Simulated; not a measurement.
# λ, α²F and ρ(T) of Al-Au-Au-Al stack of (111) layers, part 2 of 5

Aim: how strongly do electrons couple to phonons in Al-Au-Au-Al stack of (111) layers, and what resistivity does that give?

DFT LDA, scalar-relativistic, plane waves, PAW; PAW set soft_1.

So far: Set-up; Rough relaxation; Relaxing cell and atoms.

## (4) Tight relaxation

Residual forces and stress shift phonon frequencies, so the cell is relaxed again, with tight thresholds and the mesh and smearing of this input.

input.yaml reads:

```yaml
crystal:
  lattice:
    - [2.8148083712, 0.0, 0.0]
    - [-1.4074041856, 2.4376955563, 0.0]
    - [0.0, 0.0, 37.9335366104]
  atoms:
    - { symbol: Al, position: [0.0, 0.0, 0.1473415805] }
    - { symbol: Au, position: [0.3333333333, 0.6666666667, 0.205033487] }
    - { symbol: Au, position: [0.6666666667, 0.3333333333, 0.27124085] }
    - { symbol: Al, position: [0.0, 0.0, 0.3289327565] }
  periodic: [true, true, false]
kpoints:
  mp_grid: { grid: [12, 12, 1] }
hamiltonian:
  xc: lda
  pseudopotentials: { kind: paw, paw: { folder: soft_1 }, xc_functional: pbe }
scf:
  occupations: { method: methfessel_paxton, width: 0.2 }
output:
  forces: true
  stress: true
  eigenvalues: true
relax:
  adjacent_minimum: "off"
  f_tol: 0.001
  max_steps: 60
  cell: { stress_2d_tol: 0.002 }
```

Command:

```sh
$ dft run input.yaml --threads 4 --pin off --max-ram 12288MiB --backend cpu --events-out ev --progress --plain --runs-dir out
```

Numbers of over 12 decimals in the logs are rounded to 6 here.

Output:

```text
[the first part of the log is left out]
  E_ewald      = 89960.999685
  E_core_change = 1.156925  (= ΣΔE_core)
  E_smearing   = -0.003300  (= −TS)
  E_closure    = -0.000000  (closes the sum)
  Σ components = -26758.295239   (vs F -26758.295239, Δ=0.00e0)
[...]
--- 2D stress c σ (N/m, compression-positive) ---
       -0.000068      -0.000000      -0.000000
       -0.000000      -0.000068       0.000000
       -0.000000       0.000000      -0.000000
  P = ½ c Tr σ = -0.0001 N/m
--- Band table (eV; the first three rows and the last of 19) ---
[...]
° read free of the cell's end (the report's vacuum.weakly_bound_levels)
--- Relaxed structure (5 steps of the walk, 5 accepted, 1 SCFs on fresh bases) ---
[...]
cell:  # Å, volume = 260.1609 Å³
    - [2.814129, 0.0, 0]
    - [-1.407065, 2.437108, 0]
    - [0, 0, 37.9335366104]
  atoms:
    - { symbol: Al, position: [0, 0, 0.147307] }
    - { symbol: Au, position: [0.333333, 0.666667, 0.205013] }
    - { symbol: Au, position: [0.666667, 0.333333, 0.271261] }
    - { symbol: Al, position: [0, 0, 0.328967] }
```

Wall time 18 s (4 threads of Arm Neoverse V1, shared host); peak memory 0.57 GiB; 68 s of CPU time.

Little changed from the start: no atom moved by 0.005 Å and no cell edge by 0.1 %.

## (5) Phonons by linear response: q 2×2×1, k 6×6×1

Before any scattering is computed, the phonons show whether the structure is a minimum.

input.yaml reads:

```yaml
crystal:
  lattice:
    - [2.8141293987, 0.0, 0.0]
    - [-1.4070646993, 2.4371075488, 0.0]
    - [0.0, 0.0, 37.9335366104]
  atoms:
    - { symbol: Al, position: [0.0, 0.0, 0.1473073781] }
    - { symbol: Au, position: [0.3333333333, 0.6666666667, 0.2050128382] }
    - { symbol: Au, position: [0.6666666667, 0.3333333333, 0.2712614988] }
    - { symbol: Al, position: [0.0, 0.0, 0.3289669589] }
  periodic: [true, true, false]
kpoints:
  mp_grid: { grid: [6, 6, 1] }
hamiltonian:
  xc: lda
  pseudopotentials: { kind: paw, paw: { folder: soft_1 }, xc_functional: pbe }
scf:
  occupations: { method: methfessel_paxton, width: 0.2 }
output:
  eigenvalues: true
phonons:
  method: dfpt
  qmesh: [2, 2, 1]
  temperatures: { t_max: 1000, t_step: 50 }
  qpath:
    path:
      - [0.0, 0.0, 0.0]
      - [0.5, 0.0, 0.0]
      - [0.33333333, 0.33333333, 0.0]
      - [0.0, 0.0, 0.0]
    npoints: 10
```

Output:

```text
Warning: crystal.symmetry: narrowed to the stabiliser of the run's FFT grids — unitary ops 12 → 6. A phonons.method: dfpt run fills in the rows of the dynamical matrix that it does not solve by its symmetry operations, which is exact only for operations that map its FFT grids onto themselves: filled in by any other, the frequencies could depend on the order in which like atoms are typed, or, by more than the grids' own error, on where the crystal sits among the grids' points. Excluded: 6 operations. The run can therefore solve more perturbations, solve them on more k-points, or both, and cost more. [rest of the remark cut]
[...]
Crystal: 4 atoms, lattice volume = 260.161 Å³
Basis set: ecut = 420 eV, 5143 PW (Γ), exchange–correlation on 40×40×512 points (8 copies of the dense FFT grid, shifted against one another)
Bands: 27, of which v1, the nominal top of the filled ones, is band 22 counted from 1 (21 counted from 0)
Symmetry: 12 space group operations
k-points: 7 of 36 (irreducible under 6 space group operations, time reversal used)
[...]
SCF iter   1: F=—  HF=-26760.477558 eV  |F-HF|=—  |Δ(HF+E_count)|=         —  Δρ=4.92e-2  dr2=2.00e1  ethr=3.10e-3  ⟨swp⟩=15.1  Hψ=1596  notcnv=0
[...]
SCF iter  13: F=-26758.129134 eV  HF=-26758.129134 eV  |F-HF|=2.55e-10  |Δ(HF+E_count)|=   1.35e-9  S|Δr|=    0.00e0  Δρ=1.71e-8  dr2=5.55e-13  ethr=1.00e-12  ⟨swp⟩=8.4  Hψ=1196  notcnv=0
SCF 1 converged in 13 iterations: F = -26758.129134 eV  dr2 = 5.55e-13
[...]
phonons: the bands overlap, so this run is a metal and interpolates without the dipole-dipole term. If the crystal is really an insulator or semiconductor, its LO-TO splitting is missing
NSCF: frozen V_eff on 7 k-points
[...]
DFPT response loops at q = (0, 0, 0) (fractional): preconditioner auto → none (partly filled bands, converged f_vac=0.705); β = 0.50; Broyden in place of MSR1
[...]
SCF converged after 13 iterations
Stability not checked: this state was not tested for a lower state beside it, because cold or Methfessel-Paxton smearing, or corrected tetrahedra, fill the levels in a way that the test cannot read (fill_not_monotonic; see scf.lower_state_search)
an eigenvalue changed by more than its tolerance at an iteration that met the thresholds in force, so the SCF went on 1 time: the last check found none over its tolerance
Free energy (F): -26758.129134 eV
[...]
Internal energy: -26758.108141 eV  (E = F + TS)
E sigma→0 (E₀):  -26758.123886 eV
Entropy (-TS):   -0.020992 eV (-5.248 meV/atom)
Fermi energy:    -3.903144 eV
[...]
--- Band table (eV; the first three rows and the last of 7) ---
  k-point 0: bands = [... 18 lower, -8.0007, -8.0007, -7.5306, -7.5306, -6.5997, -2.1639, -1.1216 (-1.1219°), 0.0691, ... 1 higher]
  k-point 1: bands = [... 18 lower, -8.1982, -8.1568, -7.5706, -7.2791, -4.9620, -1.6957, -0.3400 (-0.3404°), 0.7085, ... 1 higher]
  k-point 2: bands = [... 18 lower, -7.4055, -7.3827, -7.2928, -5.8088, -3.0398, -1.9815, -1.5907, -0.0409, ... 1 higher]
  k-point 6: bands = [... 18 lower, -4.9859, -4.9859, -4.6579, -4.6579, -3.7072, -3.3155, -1.2995, -1.2995, ... 1 higher]
  ° read free of the cell's end (the report's vacuum.weakly_bound_levels)
--- Phonons (Γ-DFPT): 8 representative perturbations + reference (Σ response iterations 42) ---
  ASR residual: 2.960e-5 → 0.000e0 eV/Å²; symmetrization residual: 1.772e-5 eV/Å²
  The last average, over the group as it would stand without the narrowing to the FFT grids, took up to 2.238e-5 eV/Å² of the zone centre's force constants
  ASR residual per site (eV/Å²): 2.96e-5 1.81e-5 1.21e-5 1.51e-5
  Γ frequencies (cm⁻¹): 0.00 0.00 0.00 22.26 22.26 77.93 77.93 80.81 80.81 88.83 209.66 211.60
--- Phonons (arbitrary-q DFPT): 2 irreducible q on the 2×2×1 mesh ---
  q = [0.0000, 0.0000, 0.0000] (star 1, of the zone-centre solve; hermiticity 5.45e-6, symmetrization 2.90e-11, taken by the last average 3.44e-6): -0.00 0.00 0.00 22.26 22.26 77.93 77.93 80.81 80.81 88.83 209.66 211.60
  q = [0.0000, -0.5000, 0.0000] (star 3, 12 solved perturbations on 13 of 36 k-point pairs; hermiticity 5.30e-6, symmetrization 3.80e-6, taken by the last average 1.14e-6): 46.80 59.68 73.56 78.05 141.22 143.70 164.02 164.15 183.01 183.27 282.16 293.96
  sum rule: each row above includes the acoustic sum rule's correction from the zone centre's row sums; it moved no ω² by more than (0.55 cm⁻¹)²
  mesh force constants: q→R imaginary residual 1.02e-17; ASR residual 2.960e-5 → 0.000e0 eV/Å²; symmetrization residual 7.105e-15 eV/Å²
  interpolated dispersion: 31 rows × 12 modes
  density of states and harmonic sums: on the 26×26×1 q-mesh, interpolated from the force constants of a 2×2×1 supercell (no non-analytic term)
  largest difference from the sums on the solved wave vectors: F 8.65e-2 eV, S 1.40e-4 and C_V 5.35e-5 eV/K
  zero-point energy: 0.102613 eV/cell   skipped modes (ω ≤ 0): 13, of them read as no rigid motion or as one in doubt: 10 (1.243e-1 modes/cell left out, lowest -14.37 cm⁻¹)   left out of the sums: 1.07e-2 of the cell's modes: C_V's classical limit lies that fraction below 3 k_B per atom; for a crystal, a wire or a layer, F and S can be off by more, and a phonons.interpolated_qmesh denser along its periods is the remedy for the sampling
```

It took 72 s on 4 threads; peak memory 0.8 GiB.

Reading the cycles: dr2 is the Hartree energy of the density residual (eV), the measure of convergence; HF is the Harris–Foulkes estimate of the energy, which meets the free energy F at convergence.

Numbers from this step:

```
share of imaginary modes in the plain interpolation between solved wavevectors : 0.0102
highest frequency, solved or plainly interpolated                              : 294 cm⁻¹
```

Solved on the 2×2×1 mesh alone; all other wavevectors are interpolated. Phonon branches along the path, in cm⁻¹:

| point | branch 1 | branch 2 | branch 3 | branch 4 | branch 9 | branch 10 | branch 11 | branch 12 |
| --- | --- | --- | --- | --- | --- | --- | --- | --- |
| Γ | 0 | 0 | 0 | 22 | 81 | 89 | 210 | 212 |
| halfway | 19 | 53 | 59 | 72 | 190 | 191 | 208 | 215 |
| M | 47 | 60 | 74 | 78 | 183 | 183 | 282 | 294 |
| halfway | 44 | 54 | 96 | 100 | 196 | 198 | 272 | 283 |
| K | 45 | 45 | 116 | 120 | 244 | 244 | 251 | 251 |
| halfway | 22 | 68 | 71 | 74 | 186 | 186 | 221 | 229 |
| Γ | 0 | 0 | 0 | 22 | 81 | 89 | 210 | 212 |

Among the solved wavevectors the lowest mode, translations apart, is 22.3 cm⁻¹, so these are real on this k mesh.

## (6) Resistivity: q 2×2×1, k 6×6×1, scattering 12×12×1

The cheapest meshes give a first estimate and the cost of a run.

input.yaml, as its differences from that of step 5:

```diff
@@ -31 +31,6 @@
     npoints: 10
+  electrical_resistivity:
+    mesh: [12, 12, 1]
+    temperatures: [20.0, 50.0, 77.0, 100.0, 150.0, 200.0, 300.0, 400.0, 600.0, 800.0]
+  superconductivity: { mesh: [12, 12, 1], eliashberg_equations: false }
+  electron_occupations: "off"
```

Output:

```text
[the first part of the log is left out]
  E_hartree    = 96384.657724
  E_xc         = -503.668621
  E_vxc        = -582.419501  (∫ρ·V_xc dr)
  E_paw        = -19784.879221  (= ΣΔE_a)
  E_vpaw       = -809.685590  (= ΣTr[D̂ρ^β])
  E_aug_tail   = 0.002933  (compensation charges beyond the density's cutoff)
  E_ewald      = 89960.999686
  E_core_change = 1.156925  (= ΣΔE_core)
  E_smearing   = -0.020992  (= −TS)
  E_closure    = -0.000000  (closes the sum)
  Σ components = -26758.129134   (vs F -26758.129134, Δ=0.00e0)
--- Band table (eV; the first three rows and the last of 7) ---
  k-point 0: bands = ["-110.6528", "-110.6495", "-61.9610", "-61.8859", "-61.7604", "-61.7604", "-61.7515", "-61.7515", "-15.0564", "-14.3131", "-12.2509", "-12.1501", "-9.8065", "-9.4845", "-9.4845", "-9.4056", "-9.4056", "-8.0740", "-8.0007", "-8.0007", "-7.5306", "-7.5306", "-6.5997", "-2.1639", "-1.1216 (-1.1219°)", "0.0691", "0.4099"]
  k-point 1: bands = ["-110.6497", "-110.6468", "-61.9502", "-61.8849", "-61.8158", "-61.8081", "-61.7755", "-61.7651", "-14.2442", "-13.6224", "-11.6226", "-11.5058", "-10.0064", "-9.8156", "-9.6857", "-8.8820", "-8.8596", "-8.7215", "-8.1982", "-8.1568", "-7.5706", "-7.2791", "-4.9620", "-1.6957", "-0.3400 (-0.3404°)", "0.7085", "1.1160"]
  k-point 2: bands = ["-110.6433", "-110.6415", "-61.9391", "-61.9341", "-61.9078", "-61.8763", "-61.8054", "-61.7923", "-12.4598", "-12.1544", "-11.2449", "-11.2227", "-10.4067", "-9.2004", "-9.1040", "-8.7055", "-8.1893", "-7.8502", "-7.4055", "-7.3827", "-7.2928", "-5.8088", "-3.0398", "-1.9815", "-1.5907", "-0.0409", "1.8928"]
  k-point 6: bands = ["-110.6380", "-110.6380", "-61.9260", "-61.9260", "-61.9246", "-61.9067", "-61.8817", "-61.8817", "-10.7156", "-10.4351", "-10.4351", "-10.2020", "-10.0159", "-9.8724", "-9.8724", "-8.5650", "-8.4537", "-8.4537", "-4.9859", "-4.9859", "-4.6579", "-4.6579", "-3.7072", "-3.3155", "-1.2995", "-1.2995", "-0.4631"]
  ° read free of the cell's end (the report's vacuum.weakly_bound_levels)
--- Phonons (Γ-DFPT): 8 representative perturbations + reference (Σ response iterations 43) ---
  ASR residual: 1.269e-5 → 0.000e0 eV/Å²; symmetrization residual: 4.469e-7 eV/Å²
  The last average, over the group as it would stand without the narrowing to the FFT grids, took up to 5.077e-7 eV/Å² of the zone centre's force constants
  ASR residual per site (eV/Å²): 1.48e-6 1.26e-5 1.27e-5 1.51e-6
  Γ frequencies (cm⁻¹): 0.00 0.00 0.00 22.26 22.26 77.93 77.93 80.81 80.81 88.83 209.66 211.60
--- Phonons (arbitrary-q DFPT): 2 irreducible q on the 2×2×1 mesh ---
  q = [0.0000, 0.0000, 0.0000] (star 1, of the zone-centre solve; hermiticity 1.38e-7, symmetrization 2.90e-11, taken by the last average 7.81e-8): -0.00 0.00 0.00 22.26 22.26 77.93 77.93 80.81 80.81 88.83 209.66 211.60
  q = [0.0000, -0.5000, 0.0000] (star 3, 12 solved perturbations on 13 of 36 k-point pairs; hermiticity 5.30e-6, symmetrization 3.79e-6, taken by the last average 3.88e-8): 46.80 59.68 73.56 78.05 141.22 143.70 164.02 164.15 183.01 183.27 282.16 293.96
  sum rule: each row above includes the acoustic sum rule's correction from the zone centre's row sums; it moved no ω² by more than (0.13 cm⁻¹)²
  mesh force constants: q→R imaginary residual 1.02e-17; ASR residual 1.269e-5 → 0.000e0 eV/Å²; symmetrization residual 7.105e-15 eV/Å²
  interpolated dispersion: 31 rows × 12 modes
  density of states and harmonic sums: on the 26×26×1 q-mesh, interpolated from the force constants of a 2×2×1 supercell (no non-analytic term)
  largest difference from the sums on the solved wave vectors: F 8.65e-2 eV, S 1.40e-4 and C_V 5.35e-5 eV/K
  zero-point energy: 0.102613 eV/cell   skipped modes (ω ≤ 0): 13, of them read as no rigid motion or as one in doubt: 10 (1.243e-1 modes/cell left out, lowest -14.37 cm⁻¹)   left out of the sums: 1.07e-2 of the cell's modes: C_V's classical limit lies that fraction below 3 k_B per atom; for a crystal, a wire or a layer, F and S can be off by more, and a phonons.interpolated_qmesh denser along its periods is the remedy for the sampling
Error: electrical resistivity: the mode of lowest frequency at the wavevector [0.0000, 0.0833, 0.0000] is imaginary, -14.12 cm⁻¹ (written negative): every mode at the wavevectors of the force constants' own supercell is real, and this one is interpolated between them; take force constants of more repeats (phonons.supercell, under dfpt phonons.qmesh), or, with a block electrical_resistivity or superconductivity, name a file of force constants under which the crystal is stable (phonons.electron_phonon_force_constants)
The harmonic force constants that this run solved are whole in <dir>
```

Wall time 78 s (4 threads); peak memory 0.8 GiB.

The run ended with an error.

The program's message: “electrical resistivity: the mode of lowest frequency at the wavevector [0.0000, 0.0833, 0.0000] is imaginary, -14.12 cm⁻¹ (written negative): every mode at the wavevectors of the force constants' own …”

The run stops because a mode is imaginary on the scattering mesh, where no scattering rate is defined; denser k meshes, other smearings and, between solved wavevectors, finer q meshes show whether the instability is real.

(Continued in part 3 of 5.)

[Logs are printed without paths, hosts, clocks, repeated set-up lines and the standing remarks that a program may print on its own settings, such as how far it seeks lower states.]

[Hosts, paths, dates, database ids (printed as entryN), source tags and the programs' standing remarks are cut or masked in the printed files.]
